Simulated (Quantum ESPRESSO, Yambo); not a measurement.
An input for Yambo 5.3.0 (SnSeS (1T monolayer (Janus))):

```
HF_and_locXC
gw0
dyson
ppa
em1d
rim_cut
rim_w
RandQpts= 3000000
RandGvec= 100 RL
CUTGeo= "slab z"
RandGvecW= 9 RL
EXXRLvcs= 104 Ry
VXCRLvcs= 416 Ry
Chimod= "HARTREE"
% BndsRnXp
 1 | 113 |
%
NGsBlkXp= 8 Ry
% LongDrXp
 1 | 1 | 0 |
%
% GbndRnge
 1 | 113 |
%
DysSolver= "n"
ExtendOut
PPAPntXp= 27.21138 eV
% QPkrange
 1 | 7 | 19 | 31 |
%
GfnQPdb= "E < ./gw2_fix/ndb.QP"
```

```sh
OMP_NUM_THREADS=1 mpirun -n 4 yambo -F gw3.in -J gw3,gw1_W -C gw3 > gw3.log
```

The stored states that it reads are on a 6×6×1 mesh. The cell holds 3 atoms: 1 Sn, 1 S and 1 Se. Cell: a = 3.789 Å, b = 3.789 Å, c = 15.000 Å, α = 90.0°, β = 90.0°, γ = 120.0°. Vacuum lies along c.

Question: Estimate wall time and host memory on 4 MPI ranks of Arm Neoverse V1, shared host.

It took 22 min; on shared hardware allow 11 min to 44 min. Peak host memory was 4.9 GiB.

The screening grows as filled bands × empty bands × pairs of k points, times the square of the screening basis for the matrix.

[Paths, hosts, dates, memory and timing lines, banners, echoed tables and standing remarks are left out of the program output.]

[Logs are printed without paths, hosts, clocks, repeated set-up lines and the standing remarks that a program may print on its own settings, such as how far it seeks lower states.]

[Runs of the session that timed out or met a known fault of the program may be left out.]

[Hosts, paths, dates, database ids (printed as entryN), source tags and the programs' standing remarks are cut or masked in the printed files.]

[This study's Quantum ESPRESSO runs used version 7.5.]
